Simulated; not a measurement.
**WS2 monolayer (2H): phonon inputs changed**

Aim: a phonon run on WS2 monolayer (2H) at the usual settings, then tests of other inputs against it.

Calculated with an electronic-structure code; DFT LDA, scalar-relativistic, plane waves, PAW.

Report form: the programs' logs are mostly left out.

### Step 1. Starting point

The cell holds 3 atoms: 1 W and 2 S. Its edges and angles: a = 3.125 Å, b = 3.125 Å, c = 30.000 Å, α = 90.0°, β = 90.0°, γ = 120.0°. Vacuum lies along c.

### Step 2. Modes at Γ

The cell comes from relaxations at this level that are not shown. The zone centre comes first: it holds the modes that light can see, as far as symmetry allows. The response to a homogeneous field gives the Born charges and the dielectric tensor, and its change with displacement the Raman tensors.

The input, input.yaml:

```yaml
crystal:
  lattice:
    - [3.1253343072, 0.0, 0.0]
    - [-1.5626671536, 2.7066189054, 0.0]
    - [0.0, 0.0, 30.0]
  atoms:
    - { symbol: W, position: [0.3333333333, 0.6666666667, 0.3333333333] }
    - { symbol: S, position: [0.6666666667, 0.3333333333, 0.385351374] }
    - { symbol: S, position: [0.6666666667, 0.3333333333, 0.2813152927] }
  periodic: [true, true, false]
kpoints:
  mp_grid: { grid: [12, 12, 1] }
hamiltonian:
  xc: lda
scf:
  occupations: { method: fixed }
output:
  eigenvalues: true
phonons:
  method: dfpt
  dielectric: true
  raman: true
```

Command:

```bash
> dft run input.yaml --threads 8 --pin off --max-ram 14336MiB --backend cpu --events-out ev --progress --plain --runs-dir out
```

Elapsed: 3.9 min, on 8 threads of AMD EPYC 7R43, shared host; peak memory 2.7 GiB; 26 min of CPU time.

Numbers from this step:

| Property | Result |
| --- | --- |
| gap on the k-mesh | 1.987 eV |
| sum-rule residual before enforcement | 4.78e-4 eV/Å² |
| miss of the charge sum rule | 9.00e-4 e |
| estimated error of the dielectric tensor | 0.009620 |
| estimated error of the Born charges | 0.01497 e |
| point group | -6m2 |
| area per atom | 2.82 Å² |
| highest optical mode at the zone centre (no LO-TO term) | 442.8 cm⁻¹ |
| lowest optical zone-centre mode | 299.4 cm⁻¹ |
| largest Born charge (third of the trace) | -0.4935 e |

Without the LO-TO term. Patterns of degenerate modes are one choice out of their space. Modes at Γ, with each element's share of the kinetic energy:

| mode | frequency (cm⁻¹) | symmetry | W % | S % |
| --- | --- | --- | --- | --- |
| 1 | 0.0 | acoustic | 74 | 26 |
| 2 | 0.0 | acoustic | 74 | 26 |
| 3 | 0.0 | acoustic | 74 | 26 |
| 4 | 299.4 | E'' | 0 | 100 |
| 5 | 299.4 | E'' | 0 | 100 |
| 6 | 360.8 | E' | 26 | 74 |
| 7 | 360.8 | E' | 26 | 74 |
| 8 | 421.2 | A1' | 0 | 100 |
| 9 | 442.8 | A2'' | 26 | 74 |

Displacements in mode 5 (299.4 cm⁻¹), the largest set to 1:
```
W1   0.00  0.00  0.00
S2   0.01  1.00  0.00
S3  -0.01 -1.00  0.00
```

Displacements in mode 9 (442.8 cm⁻¹), the largest set to 1:
```
W1   0.00  0.00 -0.35
S2   0.00  0.00  1.00
S3   0.00  0.00  1.00
```

Before it was imposed, the acoustic sum rule was missed by 4.8e-4 eV/Å² and the charge sum rule by 9.0e-4 e. Small misses are needed for a sound result but don't prove that mesh and cutoff are converged. The lowest optical mode is real, 299 cm⁻¹.

### Step 3. Phonons on a q mesh

Stability and thermal properties need the whole zone. Linear response on a 6×6×1 q mesh gives force constants as far as a supercell of that size would, and the tensors from the zone-centre run are typed in so that the long-range dipole term is interpolated apart.

input.yaml, the sections that differ from step 2:

```yaml
phonons:
  method: dfpt
  qmesh: [6, 6, 1]
  temperatures: { t_max: 1000, t_step: 50 }
  qpath:
    path:
      - [0.0, 0.0, 0.0]
      - [0.5, 0.0, 0.0]
      - [0.33333333, 0.33333333, 0.0]
      - [0.0, 0.0, 0.0]
    npoints: 10
  isolated: true
  non_analytic_term:
    high_frequency_dielectric_tensor: [[3.5765, 0.0, 0.0], [0.0, 3.5765, 0.0], [0.0, 0.0, 1.1706]]
    born_effective_charges:
      - { species: W, tensor: [[-0.7068, 0.0, 0.0], [0.0, -0.7068, 0.0], [0.0, 0.0, -0.0669]] }
      - { species: S, tensor: [[0.3534, 0.0, 0.0], [0.0, 0.3534, 0.0], [0.0, 0.0, 0.0334]] }
      - { species: S, tensor: [[0.3534, 0.0, 0.0], [0.0, 0.3534, 0.0], [0.0, 0.0, 0.0334]] }
    source: "zone-centre run at this cell"
# crystal, kpoints, hamiltonian, scf, output: as in step 2
```

Wall time 6 min (8 threads); peak memory 1.7 GiB.

Numbers from this step:

- sum-rule residual before enforcement: 5.60e-5 eV/Å²
- lowest frequency on the path: 0 cm⁻¹
- highest frequency on the path or at a solved wavevector: 442.8 cm⁻¹
- mean frequency: 284.7 cm⁻¹
- lowest mode on the q mesh (acoustic modes at Γ apart): 39.59 cm⁻¹
- zero-point energy per atom: 52.94 meV
- heat capacity at 300 K: 21.00 J/(mol atoms K)
- vibrational entropy at 300 K: 22.72 J/(mol atoms K)
- edges of the widest gap between branches, on path and mesh: 186.1, 299.4 cm⁻¹

Frequencies (cm⁻¹) solved at each irreducible wavevector; negative means imaginary. Frequencies by wavevector, by row:

| q in reciprocal lattice units | star | mode 1 | mode 2 | mode 3 | mode 4 | mode 5 | mode 6 | mode 7 | mode 8 | mode 9 |
| --- | --- | --- | --- | --- | --- | --- | --- | --- | --- | --- |
| 0 0 0 | 1 | 0 | 0 | 0 | 299.4 | 299.4 | 360.8 | 360.8 | 421.2 | 442.8 |
| 0 0.1667 0 | 6 | 39.6 | 70.5 | 107.9 | 307.5 | 321.1 | 357.5 | 359.8 | 417.4 | 422 |
| 0 0.3333 0 | 6 | 109.8 | 117.6 | 167.6 | 319.9 | 350.5 | 351.8 | 363.6 | 381.7 | 413 |
| 0 -0.5 0 | 3 | 131.4 | 142.9 | 180.3 | 324.9 | 347.6 | 352.1 | 371 | 373.8 | 410.5 |
| 0.1667 0.1667 0 | 6 | 90.3 | 120.2 | 151 | 320.4 | 343.8 | 353.7 | 359.7 | 391.6 | 412.8 |
| 0.1667 0.3333 0 | 12 | 136.9 | 146.4 | 172.8 | 335 | 352.1 | 352.9 | 365.3 | 369.7 | 405.7 |
| 0.3333 0.3333 0 | 2 | 145.5 | 147.8 | 186.1 | 342.4 | 353.4 | 356.6 | 362.4 | 367.2 | 398 |

Symmetry leaves 7 wavevectors to solve. The lowest mode among them, the acoustic zeros apart, lies at q = (0, 0.167, 0) and is real, 39.6 cm⁻¹.

### Step 4. Test: Anderson mixing at beta 1.5

The change under test: Anderson mixing at beta 1.5. Strong mixing can keep the SCF from settling. Against the base run the input also has no typed dielectric and Born tensors, no q mesh and a cap on SCF iterations.

input.yaml, the sections that differ from step 3:

```yaml
scf:
  occupations: { method: fixed }
  max_iter: 90
  mixing: { algorithm: anderson, beta: 1.5, ndim: 1, preconditioner: none }
phonons:
  method: dfpt
# crystal, kpoints, hamiltonian, output: as in step 3
```

Wall time 0.06 s (8 threads); peak memory 0.044 GiB.

The input was rejected at the start.

The program's message: “Error: invalid value for `scf.mixing.beta`: must be finite and in (0, 1]; got 1.5”

The fault put into the input: mixing far too strong.

### Step 5. Test: Fermi-Dirac smearing 0.25 eV

The change under test: Fermi-Dirac smearing 0.25 eV. Smearing changes how the states near the Fermi level or the gap screen a displacement. Against the base run the input also has a 2×2×1 q mesh and no typed dielectric and Born tensors.

input.yaml, the sections that differ from step 4:

```yaml
scf:
  occupations: { method: fermi_dirac, width: 0.25 }
phonons:
  method: dfpt
  qmesh: [2, 2, 1]
  temperatures: { t_max: 1000, t_step: 50 }
  qpath:
    path:
      - [0.0, 0.0, 0.0]
      - [0.5, 0.0, 0.0]
      - [0.33333333, 0.33333333, 0.0]
      - [0.0, 0.0, 0.0]
    npoints: 10
# crystal, kpoints, hamiltonian, output: as in step 4
```

It took 60 s on 8 threads; peak memory 1.2 GiB; 6.8 min of CPU time.

Numbers from this step:

```yaml
sum_rule_residual_before_enforcement: 1.49e-4 eV/Å²
highest_frequency_on_the_path_or_at_a_solved_wavevector: 441.1 cm⁻¹
mean_frequency: 284.1 cm⁻¹
highest_optical_mode_at_the_zone_centre_no_lo_to_term: 441.1 cm⁻¹
lowest_optical_zone_centre_mode: 298.8 cm⁻¹
lowest_mode_on_the_q_mesh_acoustic_modes_at_gamma_apart: 130.7 cm⁻¹
edges_of_the_widest_gap_between_branches_on_path_and_mesh: 177.5, 298.8 cm⁻¹
```

Frequencies (cm⁻¹) solved at each irreducible wavevector; negative means imaginary. Frequencies by wavevector, by row:

| q in reciprocal lattice units | star | mode 1 | mode 2 | mode 3 | mode 4 | mode 5 | mode 6 | mode 7 | mode 8 | mode 9 |
| --- | --- | --- | --- | --- | --- | --- | --- | --- | --- | --- |
| 0 0 0 | 1 | 0 | 0 | 0 | 298.8 | 298.8 | 360.2 | 360.2 | 419.7 | 441.1 |
| 0 -0.5 0 | 3 | 130.7 | 142.5 | 177.4 | 324.5 | 346.6 | 351.6 | 370.6 | 373.2 | 409.7 |

Without the LO-TO term. Patterns of degenerate modes are one choice out of their space. The modes at Γ (shares of kinetic energy by element, %):

| mode | frequency (cm⁻¹) | symmetry | W % | S % |
| --- | --- | --- | --- | --- |
| 1 | 0.0 | acoustic | 74 | 26 |
| 2 | 0.0 | acoustic | 74 | 26 |
| 3 | 0.0 | acoustic | 74 | 26 |
| 4 | 298.8 | E'' | 0 | 100 |
| 5 | 298.8 | E'' | 0 | 100 |
| 6 | 360.2 | E' | 26 | 74 |
| 7 | 360.2 | E' | 26 | 74 |
| 8 | 419.7 | A1' | 0 | 100 |
| 9 | 441.1 | A2'' | 26 | 74 |

With Fermi-Dirac smearing 0.25 eV the modes at Γ move by up to 1.7 cm⁻¹.

### Step 6. Test: Gaussian smearing 0.01 eV

The change under test: Gaussian smearing 0.01 eV. Smearing changes how the states near the Fermi level or the gap screen a displacement. Against the base run the input also has a 2×2×1 q mesh and no typed dielectric and Born tensors.

input.yaml: that of step 5 with these lines changed.

```diff
@@ -15,3 +15,3 @@
 scf:
-  occupations: { method: fermi_dirac, width: 0.25 }
+  occupations: { method: gaussian, width: 0.01 }
 output:
```

The job ended after 54 s (8 threads; peak memory 1.1 GiB; 6.2 min of CPU time).

This step gave:

```yaml
sum_rule_residual_before_enforcement: 1.77e-4 eV/Å²
highest_frequency_on_the_path_or_at_a_solved_wavevector: 442.8 cm⁻¹
mean_frequency: 284.8 cm⁻¹
highest_optical_mode_at_the_zone_centre_no_lo_to_term: 442.8 cm⁻¹
lowest_optical_zone_centre_mode: 299.4 cm⁻¹
lowest_mode_on_the_q_mesh_acoustic_modes_at_gamma_apart: 131.4 cm⁻¹
edges_of_the_widest_gap_between_branches_on_path_and_mesh: 180.3, 299.4 cm⁻¹
```

Frequencies (cm⁻¹) solved at each irreducible wavevector; negative means imaginary. Frequencies by wavevector, by row:

| q in reciprocal lattice units | star | mode 1 | mode 2 | mode 3 | mode 4 | mode 5 | mode 6 | mode 7 | mode 8 | mode 9 |
| --- | --- | --- | --- | --- | --- | --- | --- | --- | --- | --- |
| 0 0 0 | 1 | 0 | 0 | 0 | 299.4 | 299.4 | 360.8 | 360.8 | 421.2 | 442.8 |
| 0 -0.5 0 | 3 | 131.4 | 142.9 | 180.3 | 324.9 | 347.6 | 352.1 | 371 | 373.8 | 410.5 |

Without the LO-TO term. Patterns of degenerate modes are one choice out of their space. The modes at Γ (shares of kinetic energy by element, %):

(Unchanged from step 2.)

With Gaussian smearing 0.01 eV the modes at Γ move by less than 0.1 cm⁻¹. The gap is many times the width, so the smearing changes the occupations by next to nothing.

### Step 7. Results

| Property | Result |
| --- | --- |
| highest optical mode at the zone centre (no LO-TO term), base | 443 cm⁻¹ |
| lowest optical zone-centre mode, base | 299 cm⁻¹ |
| highest optical mode at the zone centre (no LO-TO term), Fermi-Dirac smearing 0.25 eV | 441 cm⁻¹ |
| lowest optical zone-centre mode, Fermi-Dirac smearing 0.25 eV | 299 cm⁻¹ |
| highest optical mode at the zone centre (no LO-TO term), Gaussian smearing 0.01 eV | 443 cm⁻¹ |
| lowest optical zone-centre mode, Gaussian smearing 0.01 eV | 299 cm⁻¹ |

In words: Of the tests that ran, the largest move (1.7 cm⁻¹) comes with Fermi-Dirac smearing 0.25 eV. With Anderson mixing at beta 1.5 the run was refused at the start: mixing far too strong. With Fermi-Dirac smearing 0.25 eV the modes at Γ move by up to 1.7 cm⁻¹. With Gaussian smearing 0.01 eV the modes at Γ move by less than 0.1 cm⁻¹. The gap is many times the width, so the smearing changes the occupations by next to nothing. In a sheet or slab the interpolated bending branch near Γ is rough, since the rotational sum rule isn't imposed. Dielectric tensors refer to the cell with its vacuum. The program warns that the interpolation holds no quadrupole term, so branches close to Γ can be off in this crystal. Spin-orbit coupling is left out, which can matter for the heavy elements here. The starting cell was built on a prototype and not taken from a measurement. These are harmonic frequencies at zero temperature: anharmonic shifts, linewidths and thermal expansion are left out.

[Logs are printed without paths, hosts, clocks, repeated set-up lines and the standing remarks that a program may print on its own settings, such as how far it seeks lower states.]

[Hosts, paths, dates, database ids (printed as entryN), source tags and the programs' standing remarks are cut or masked in the printed files.]
